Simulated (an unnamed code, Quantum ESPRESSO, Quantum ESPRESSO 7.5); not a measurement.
# 2H-ZrCl2, 1 layer: capacitance across a vacuum gap

Wanted: the capacitance of 2H-ZrCl2, 1 layer by the effective screening medium.

Program: Quantum ESPRESSO 7.5. Level of theory: plane-wave DFT, PBEsol, GBRV ultrasoft pseudopotentials (geometry by the unnamed code with PAW datasets; geometry under PBE). Results are calculated unless marked as measured.

### 1. The starting structure

The cell holds 3 atoms: 2 Cl and 1 Zr. Its edges and angles: a = 3.561 Å, b = 3.561 Å, c = 19.508 Å, α = 90.0°, β = 90.0°, γ = 120.0°. It derives from ZrCl2. Vacuum lies along c.

This sheet is a model structure: its symmetry is held, and its stability is not tested here.

### 2. Relaxation with the unnamed code

The geometry comes first, from a plane-wave PAW code, so that the later runs on this slab share one structure.

Input file input.yaml:

```yaml
crystal:
  lattice:
    - [3.5607, 0.0, 0.0]
    - [-1.78035, 3.0836566553, 0.0]
    - [0.0, 0.0, 19.5084534599]
  atoms:
    - { symbol: Cl, position: [0.3333333333, 0.6666666667, 0.4100786368] }
    - { symbol: Zr, position: [0.0, 0.0, 0.5] }
    - { symbol: Cl, position: [0.3333333333, 0.6666666667, 0.5899213632] }
kpoints:
  mp_grid: { grid: [12, 12, 1] }
hamiltonian:
  xc: pbe
scf:
  occupations: { method: fermi_dirac, width: 0.05 }
  convergence: { dr2_threshold: 1.0e-08 }
efield:
  axis: 3
  dipole_correction: true
  ramp_position: 0.97
  ramp_width: 0.04
relax:
  f_tol: 0.01
  cell: { fix: [c, alpha, beta] }
output:
  write_potential: true
  write_density: true
  volumetric_format: npy
```

Command:

```console
$ dft run input.yaml --threads 4 --pin off --max-ram 8192MiB --backend cpu --events-out ev --progress --plain --runs-dir out
```

Numbers of over 12 decimals in the logs are rounded to 6 here.

What it wrote:

```text
Warning: relax.cell: scf.convergence.dr2_threshold = 1e-8 eV is looser than the 3e-10 eV advised for a relaxation that steers and ends on the stress (1e-10 eV for each atom of the cell: 3). What an SCF threshold leaves in a stress goes as its square root, and in the free energy as the threshold itself, and one threshold admits the most on a small cell: [figures from the program's tests cut] Set scf.convergence.dr2_threshold to 3e-10 eV or tighter. The threshold is an SCF's pass mark: one that does not reach it within its budget of iterations ends unconverged, or closes short of it on a stop that the run arms, and scf.convergence.dr2_threshold's page says what that costs each kind of run
Engine: dft, aarch64-unknown-linux-gnu
Pseudopotentials: kind: paw
Pseudopotential: Cl, paw, valence charge 7, recommended cutoff 420 eV (normal), Cl.paw
Pseudopotential: Zr, paw, valence charge 12, recommended cutoff 420 eV (normal), Zr.paw
Functional definition: PBE
  parameter kappa = 0.804
  parameter beta = 0.066725
  exchange = pbe_x(kappa = kappa, mu = beta*pi^2/3)
  correlation = pbe_c(beta = beta)
Crystal: 3 atoms, lattice volume = 214.202 Å³
Basis set: ecut = 420 eV, 4115 PW (Γ), exchange–correlation on 48×48×270 points (8 copies of the dense FFT grid, shifted against one another)
Bands: 17, of which v1, the nominal top of the filled ones, is band 13 counted from 1 (12 counted from 0)
Symmetry: 6 space group operations
k-points: 19 of 144 (time reversal used)
Non-local potential: Cl, projectors of the file, l = 0: 2, l = 1: 2, l = 2: 2
Non-local potential: Zr, projectors of the file, l = 0: 3, l = 1: 2, l = 2: 2, l = 3: 2
PAW form: soft (Blöchl's): semilocal exchange-correlation on the pseudo side does not see the compensation charge
PAW one-centre angular grid: Cl, 110 points (default); XC on 64 Gauss nodes
PAW one-centre angular grid: Zr, 590 points (default); XC on 64 Gauss nodes
Initial density: superposition of atomic densities (neutral atoms: chi_scale 0, normalization atom), corrected by the library's trained network
Initial wavefunctions: pseudopotential atomic-orbital guess
Functional: x = pbe(κ = 0.804, μ = 0.219515), c = pbe(β = 0.066725)
SCF iter   1: F=—  HF=-6347.688957 eV  |F-HF|=—  |Δ(HF+E_count)|=         —  Δρ=2.61e-3  dr2=2.60e-2  ethr=1.77e-3  p=0.000 e·Å  D=2.98e-4 V/Å  ΔV_dip=-0.01 eV  dr2_dipole=3.60e-7  V_vac-E_F(+/−)=3.94/3.95 eV  ⟨swp⟩=7.2  Hψ=1909  notcnv=0
efield: sawtooth ramp at fractional position 0.9700 (set: `efield.ramp_position`, or a place that a band, a saddle search or an elastic batch's reference lends), width 0.0400; the density the first Hamiltonian is built on has a dipole p = 0.000 e·Å; the dipole correction subtracts the counter field D = 2.98e-4 V/Å, which shifts the + side's vacuum level by -0.01 eV against the − side's; the planar-averaged density in the ramp window peaks in size at 3.4e-5 e/Å³
preconditioner: auto → none  [insulator: Δε(μ)=0.985 eV  Ē_g=9.311 eV  σ=0.050 eV  W_gap=1.00  n_scr=10 (ndim 8)  ℏωp=10.8 eV  f_vac=0.648  D(μ)=0.00/eV (n_scr^D=0)  ε∞_Penn≈2.3]
SCF iter   2: F=—  HF=-6347.693276 eV  |F-HF|=—  |Δ(HF+E_count)|=   4.32e-3  Δρ=1.93e-3  dr2=2.55e-2  ethr=9.99e-5  p=-0.000 e·Å  D=-9.18e-5 V/Å  ΔV_dip=0.00 eV  dr2_dipole=6.46e-7  V_vac-E_F(+/−)=3.66/3.66 eV  ⟨swp⟩=2.9  Hψ=867  notcnv=0
SCF iter   3: F=—  HF=-6347.688072 eV  |F-HF|=—  |Δ(HF+E_count)|=   5.20e-3  Δρ=8.06e-4  dr2=5.32e-4  ethr=9.79e-5  p=0.000 e·Å  D=1.61e-4 V/Å  ΔV_dip=-0.00 eV  dr2_dipole=1.30e-7  V_vac-E_F(+/−)=3.83/3.83 eV  ⟨swp⟩=2.0  Hψ=529  notcnv=0
SCF iter   4: F=—  HF=-6347.689664 eV  |F-HF|=—  |Δ(HF+E_count)|=   1.59e-3  Δρ=2.41e-4  dr2=7.51e-5  ethr=2.05e-6  p=-0.000 e·Å  D=-2.18e-4 V/Å  ΔV_dip=0.00 eV  dr2_dipole=1.14e-6  V_vac-E_F(+/−)=3.83/3.83 eV  ⟨swp⟩=2.3  Hψ=533  notcnv=0
SCF iter   5: F=—  HF=-6347.689866 eV  |F-HF|=—  |Δ(HF+E_count)|=   2.02e-4  Δρ=5.93e-5  dr2=1.69e-5  ethr=2.89e-7  p=0.001 e·Å  D=4.56e-4 V/Å  ΔV_dip=-0.01 eV  dr2_dipole=4.28e-6  V_vac-E_F(+/−)=3.83/3.84 eV  ⟨swp⟩=2.3  Hψ=566  notcnv=0
SCF iter   6: F=—  HF=-6347.689868 eV  |F-HF|=—  |Δ(HF+E_count)|=   2.33e-6  Δρ=3.93e-5  dr2=1.01e-5  ethr=6.49e-8  p=-0.000 e·Å  D=-3.64e-4 V/Å  ΔV_dip=0.01 eV  dr2_dipole=2.73e-6  V_vac-E_F(+/−)=3.84/3.84 eV  ⟨swp⟩=2.3  Hψ=502  notcnv=0
SCF iter   7: F=—  HF=-6347.689870 eV  |F-HF|=—  |Δ(HF+E_count)|=   1.63e-6  Δρ=1.57e-5  dr2=1.27e-6  ethr=3.89e-8  p=-0.000 e·Å  D=-1.25e-4 V/Å  ΔV_dip=0.00 eV  dr2_dipole=3.28e-7  V_vac-E_F(+/−)=3.84/3.84 eV  ⟨swp⟩=2.0  Hψ=376  notcnv=0
SCF iter   8: F=—  HF=-6347.689927 eV  |F-HF|=—  |Δ(HF+E_count)|=   5.68e-5  Δρ=3.49e-6  dr2=4.66e-8  ethr=4.88e-9  p=-0.000 e·Å  D=-2.24e-5 V/Å  ΔV_dip=0.00 eV  dr2_dipole=1.02e-8  V_vac-E_F(+/−)=3.84/3.84 eV  ⟨swp⟩=2.0  Hψ=422  notcnv=0
SCF iter   9: F=-6347.689927 eV  HF=-6347.689927 eV  |F-HF|=1.48e-8  |Δ(HF+E_count)|=   4.11e-8  Δρ=6.91e-7  dr2=1.30e-9  ethr=3.85e-11  p=-0.000 e·Å  D=-3.76e-6 V/Å  ΔV_dip=0.00 eV  dr2_dipole=2.86e-10  V_vac-E_F(+/−)=3.84/3.84 eV  ⟨swp⟩=9.4  Hψ=2184  notcnv=0
SCF 1 converged in 9 iterations: F = -6347.689927 eV  dr2 = 1.30e-9
  greatest PAW one-centre occupation: 0.995 electrons in one spin orbital (limit 2), on the Zr atom at site 1 (counted from 0), in its partial waves of l = 0
relax step   1: F+E_penalty+E_count = -6347.68992683 eV  Δ(F+E_penalty+E_count) = +0.000e0 eV  max|allowed force component| = 7.271e-1 eV/Å  Δτ_max = 0.0000 Å  P = -2.285 GPa  Ω = 214.202 Å³  fix = [c, alpha, beta]  reactions: c -1.908 GPa  (9 SCF iters, accepted)
Crystal: 3 atoms, lattice volume = 194.939 Å³
Basis set: ecut = 420 eV, 3821 PW (Γ), exchange–correlation on 48×48×270 points (8 copies of the dense FFT grid, shifted against one another)
Initial density: handed on by an earlier stage of this run
Initial wavefunctions: those handed on with the density
iter 1 solved again at ethr=1.57e-3 eV; its pass at ethr=3.10e-3 eV (dr2=4.09e-1 eV) is discarded
SCF iter   1: F=—  HF=-6347.898407 eV  |F-HF|=—  |Δ(HF+E_count)|=         —  Δρ=7.07e-3  dr2=4.10e-1  ethr=1.57e-3  p=-0.000 e·Å  D=-5.17e-6 V/Å  ΔV_dip=0.00 eV  dr2_dipole=8.60e-10  V_vac-E_F(+/−)=4.13/4.13 eV  ⟨swp⟩=1.2  Hψ=2408  notcnv=0
[...]
SCF iter   8: F=—  HF=-6347.865700 eV  |F-HF|=—  |Δ(HF+E_count)|=   1.03e-6  Δρ=9.11e-6  dr2=1.10e-6  ethr=1.21e-8  p=0.000 e·Å  D=1.27e-4 V/Å  ΔV_dip=-0.00 eV  dr2_dipole=3.32e-7  V_vac-E_F(+/−)=3.64/3.64 eV  ⟨swp⟩=2.0  Hψ=378  notcnv=0
SCF iter   9: F=—  HF=-6347.865700 eV  |F-HF|=—  |Δ(HF+E_count)|=   2.05e-7  Δρ=2.17e-6  dr2=5.14e-8  ethr=4.24e-9  p=0.000 e·Å  D=2.67e-5 V/Å  ΔV_dip=-0.00 eV  dr2_dipole=1.53e-8  V_vac-E_F(+/−)=3.64/3.64 eV  ⟨swp⟩=2.0  Hψ=384  notcnv=0
SCF iter  10: F=-6347.865700 eV  HF=-6347.865700 eV  |F-HF|=6.03e-10  |Δ(HF+E_count)|=   9.27e-9  Δρ=3.43e-7  dr2=6.01e-10  ethr=3.85e-11  p=0.000 e·Å  D=2.17e-6 V/Å  ΔV_dip=-0.00 eV  dr2_dipole=1.26e-10  V_vac-E_F(+/−)=3.64/3.64 eV  ⟨swp⟩=9.9  Hψ=2220  notcnv=0
SCF 3 converged in 10 iterations: F = -6347.865700 eV  dr2 = 6.01e-10
relax step   3: F+E_penalty+E_count = -6347.86569985 eV  Δ(F+E_penalty+E_count) = -5.923e-2 eV  max|allowed force component| = 1.730e-1 eV/Å  Δτ_max = 0.1001 Å  P = -0.213 GPa  Ω = 195.800 Å³  energy of the carried Pulay correction = +3.411e-4 eV  fix = [c, alpha, beta]  reactions: c -0.491 GPa  (10 SCF iters, accepted)
[...]
relax step   4: F+E_penalty+E_count = -6347.86960079 eV  Δ(F+E_penalty+E_count) = -3.901e-3 eV  max|allowed force component| = 1.545e-2 eV/Å  Δτ_max = 0.0245 Å  P = -0.066 GPa  Ω = 197.288 Å³  energy of the carried Pulay correction = +3.124e-4 eV  fix = [c, alpha, beta]  reactions: c -0.043 GPa  (8 SCF iters, accepted)
[...]
relax step   5: F+E_penalty+E_count = -6347.86972654 eV  Δ(F+E_penalty+E_count) = -1.258e-4 eV  max|allowed force component| = 1.957e-3 eV/Å  Δτ_max = 0.0002 Å  P = +0.007 GPa  Ω = 196.765 Å³  energy of the carried Pulay correction = +3.225e-4 eV  fix = [c, alpha, beta]  reactions: c +0.005 GPa  (6 SCF iters, accepted)
Initial wavefunctions: pseudopotential atomic-orbital guess (no wavefunctions were taken with the density)
iter 1 solved again at ethr=4.24e-7 eV; its pass at ethr=3.10e-3 eV (dr2=1.10e-4 eV) is discarded
SCF iter   1: F=—  HF=-6347.869497 eV  |F-HF|=—  |Δ(HF+E_count)|=         —  Δρ=3.08e-5  dr2=2.03e-7  ethr=4.24e-7  p=-0.000 e·Å  D=-6.84e-6 V/Å  ΔV_dip=0.00 eV  dr2_dipole=8.48e-10  V_vac-E_F(+/−)=3.58/3.58 eV  ⟨swp⟩=4.2  Hψ=3067  notcnv=0
efield: sawtooth ramp at fractional position 0.9700 (set: `efield.ramp_position`, or a place that a band, a saddle search or an elastic batch's reference lends), width 0.0400; the density the first Hamiltonian is built on has a dipole p = -0.000 e·Å; the dipole correction subtracts the counter field D = -6.84e-6 V/Å, which shifts the + side's vacuum level by +0.00 eV against the − side's; the planar-averaged density in the ramp window peaks in size at 5.4e-8 e/Å³
preconditioner: auto → none  [insulator: Δε(μ)=1.022 eV  Ē_g=10.020 eV  σ=0.050 eV  W_gap=1.00  n_scr=12 (ndim 8)  ℏωp=11.2 eV  f_vac=0.654  D(μ)=0.00/eV (n_scr^D=0)  ε∞_Penn≈2.3]
SCF iter   2: F=—  HF=-6347.869445 eV  |F-HF|=—  |Δ(HF+E_count)|=   5.26e-5  Δρ=1.53e-5  dr2=5.91e-8  ethr=7.80e-10  p=0.000 e·Å  D=1.29e-5 V/Å  ΔV_dip=-0.00 eV  dr2_dipole=3.76e-9  V_vac-E_F(+/−)=3.58/3.58 eV  ⟨swp⟩=2.8  Hψ=661  notcnv=0
SCF iter   3: F=—  HF=-6347.869445 eV  |F-HF|=—  |Δ(HF+E_count)|=   2.14e-7  Δρ=5.52e-6  dr2=3.20e-7  ethr=2.27e-10  p=-0.000 e·Å  D=-6.70e-5 V/Å  ΔV_dip=0.00 eV  dr2_dipole=9.20e-8  V_vac-E_F(+/−)=3.58/3.58 eV  ⟨swp⟩=2.0  Hψ=551  notcnv=0  recentre
SCF iter   4: F=-6347.869445 eV  HF=-6347.869445 eV  |F-HF|=2.84e-10  |Δ(HF+E_count)|=   5.85e-8  Δρ=1.31e-6  dr2=1.87e-9  ethr=3.85e-11  p=0.000 e·Å  D=2.70e-6 V/Å  ΔV_dip=-0.00 eV  dr2_dipole=1.64e-10  V_vac-E_F(+/−)=3.58/3.58 eV  ⟨swp⟩=9.2  Hψ=2602  notcnv=0
SCF 6 converged in 4 iterations: F = -6347.869445 eV  dr2 = 1.87e-9
relax step   6: F+E_penalty+E_count = -6347.86944475 eV  Δ(F+E_penalty+E_count) = +2.818e-4 eV  max|allowed force component| = 2.182e-3 eV/Å  Δτ_max = 0.0000 Å  P = +0.007 GPa  Ω = 196.765 Å³  fix = [c, alpha, beta]  reactions: c +0.006 GPa  stress off target by 7.25e-3 GPa on what of the cell is left free  SCF on the basis re-selected at this cell (its energy is not comparable with the rows above)  (4 SCF iters)
basis re-selected at this cell: Δ(F+E_penalty+E_count) = +2.818e-4 eV, ΔP = -0.000 GPa vs the last step (what re-selecting the basis moved, of the pressure what is left beyond the Pulay correction that the steps carried, after the strain that the cell walked since its last selection, with what the two solves' SCF thresholds leave and, on support functions, any second-order correction that the steps lacked; it is no m [...]
WARN: The output density's exchange-correlation potential varies sharply where the density is thin. Do not read a vacuum level from v_tot or v_xc, or from such a field of the output density. On a cell that repeats whose density bears no net charge and no dipole along the vacuum's axis use v_es (v_loc + v_h of the components); under efield.dipole_correction with no amplitude use v_es + v_field, which holds any externa [...]
SCF converged after 4 iterations
Free energy (F): -6347.869445 eV
Harris-Foulkes:  -6347.869445 eV  (|F-HF|=2.84e-10)
Internal energy: -6347.869442 eV  (E = F + TS)
E sigma→0 (E₀):  -6347.869443 eV
Entropy (-TS):   -0.000003 eV (-0.001 meV/atom)
Fermi energy:    0.849923 eV
Dipole field:    D = -0.000015 V/Å  (p = -0.000016 e·Å, saw-weighted, corrected)
Work function:   Φ+ = 3.5792 eV   Φ− = 3.5789 eV
Levels:          The Fermi level and band energies are counted from a zero that moves with the ramp; work functions are not
--- Per-component energies (eV) ---
  E_band       = -392.565747
  E_kinetic    = 657.220328
  E_local      = -12431.456925  (includes V_loc(G=0)·N_el)
  E_nonlocal   = 136.451996
  E_hartree    = 5877.660333
  E_xc         = -376.786522
  E_vxc        = -436.286472  (∫ρ·V_xc dr)
  E_paw        = -4272.455230  (= ΣΔE_a)
  E_vpaw       = -73.813953  (= ΣTr[D̂ρ^β])
  E_aug_tail   = 0.000205  (compensation charges beyond the density's cutoff)
  E_efield     = 0.000000  (sawtooth field / dipole correction)
  E_vefield    = 0.000074  (∫n·V_field dr)
  E_ewald      = 4061.496374
  E_smearing   = -0.000003  (= −TS)
  E_closure    = -0.000000  (closes the sum)
  Σ components = -6347.869445   (vs F -6347.869445, Δ=0.00e0)
--- Forces (eV/Å), atoms counted from 1 ---
  atom   1  Cl     0.00000000     0.00000000    -0.00217937
  atom   2  Zr     0.00000000     0.00000000     0.00000640
  atom   3  Cl     0.00000000     0.00000000     0.00218117
  max |Σ_I F_I| component: 8.19e-6 eV/Å
--- Stress (GPa, compression-positive) ---
        0.007249       0.000000      -0.000000
        0.000000       0.007249      -0.000000
       -0.000000      -0.000000       0.006111
  P = ⅓ Tr σ = 0.0069 GPa (0.069 kbar)
--- Band table (eV; the first three rows and the last of 19) ---
  k-point 0: bands = [... 9 lower, -4.1529, -3.9100, -3.9100, -0.1286, 1.5681, 1.5681, 2.3896, 2.3896]
  k-point 1: bands = [... 9 lower, -4.1470, -4.0248, -3.9880, -0.1355, 1.4894, 1.6457, 2.3332, 2.4908]
  k-point 2: bands = [... 9 lower, -4.2780, -4.1879, -4.1372, -0.2231, 1.4606, 1.8942, 2.3175, 2.7418]
  k-point 18: bands = [... 9 lower, -5.5397, -5.1869, -4.8125, 0.3847, 2.4552, 2.7642, 3.2029, 4.0153]
--- Relaxed structure (5 steps of the walk, 5 accepted, 1 SCFs on fresh bases) ---
  F+E_penalty+E_count = -6347.86944475 eV   max|allowed force component| = 2.182e-3 eV/Å   (the final SCF, on the basis selected at the relaxed cell)
  cell:  # Å, volume = 196.7645 Å³
    - [3.412689, 0.0, 0]
    - [-1.706344, 2.955475, 0]
    - [0, 0, 19.5084534599]
  atoms:
    - { symbol: Cl, position: [0.333333, 0.666667, 0.412251] }
    - { symbol: Zr, position: [0, -2.8783559898885956e-17, 0.500000] }
    - { symbol: Cl, position: [0.333333, 0.666667, 0.587749] }
```

Wall time 10 s (4 threads of Arm Neoverse V1, shared host); peak memory 0.46 GiB; 38 s of CPU time.

Step by step:

```
step  energy less that of the first step (eV)  largest force component (eV/Å)  pressure (GPa)  volume (Å³)
   1                                   0.0000                          0.7271           -2.28       214.20
   2                                  -0.1165                          0.7791            1.48       194.94
   3                                  -0.1758                          0.1730           -0.21       195.80
   4                                  -0.1797                          0.0155           -0.07       197.29
   5                                  -0.1798                          0.0020            0.01       196.76
  6*                                  -0.1795                          0.0022            0.01       196.76
```

Relaxation steps marked * repeat the geometry before them on a plane-wave basis chosen anew for their cell, so energy and pressure can jump there.

Forces are held to the 6 operations that the run works with; a distortion that breaks them can't arise in this run.

```
cell as run  before  after  change
      a (Å)   3.561  3.413  -4.2 %
      b (Å)   3.561  3.413  -4.2 %
```

The atoms that moved most (Å, along periodic axes as changes of fractional coordinates times the final cell, across vacuum about the mean position):

```
atom     dx     dy      dz  length
 Cl1  0.000  0.000   0.042   0.042
 Cl3  0.000  0.000  -0.042   0.042
```

Final coordinates:

```cif
data_structure
_symmetry_space_group_name_H-M 'P 1'
_symmetry_Int_Tables_number 1
_cell_length_a 3.4127
_cell_length_b 3.4127
_cell_length_c 19.5085
_cell_angle_alpha 90.000
_cell_angle_beta 90.000
_cell_angle_gamma 120.000
_cell_volume 196.76
loop_
_atom_site_label
_atom_site_type_symbol
_atom_site_fract_x
_atom_site_fract_y
_atom_site_fract_z
_atom_site_occupancy
Cl1 Cl 0.33333 0.66667 0.41225 1
Zr2 Zr 0.00000 0.00000 0.50000 1
Cl3 Cl 0.33333 0.66667 0.58775 1
```

This step gave:

- free energy: -6347.8694 eV
- Fermi energy: 0.8499 eV
- gap by band count: 1.022 eV
- symmetry operations: 6
- dipole along the normal: -1.59e-5 e·Å
- vacuum level at the upper face over a Fermi level inside the gap: 3.579 eV
- vacuum level at the lower face over a Fermi level inside the gap: 3.579 eV

(Continued in part 2 of 4.)

[Logs are printed without paths, hosts, clocks, repeated set-up lines and the standing remarks that a program may print on its own settings, such as how far it seeks lower states.]

[Hosts, paths, dates, database ids (printed as entryN), source tags and the programs' standing remarks are cut or masked in the printed files.]

[Maps of the electrostatic potential energy from the unnamed code leave out the sawtooth potential of an applied field or a dipole correction, so their vacuum need not be flat; planar profiles and work functions include it.]
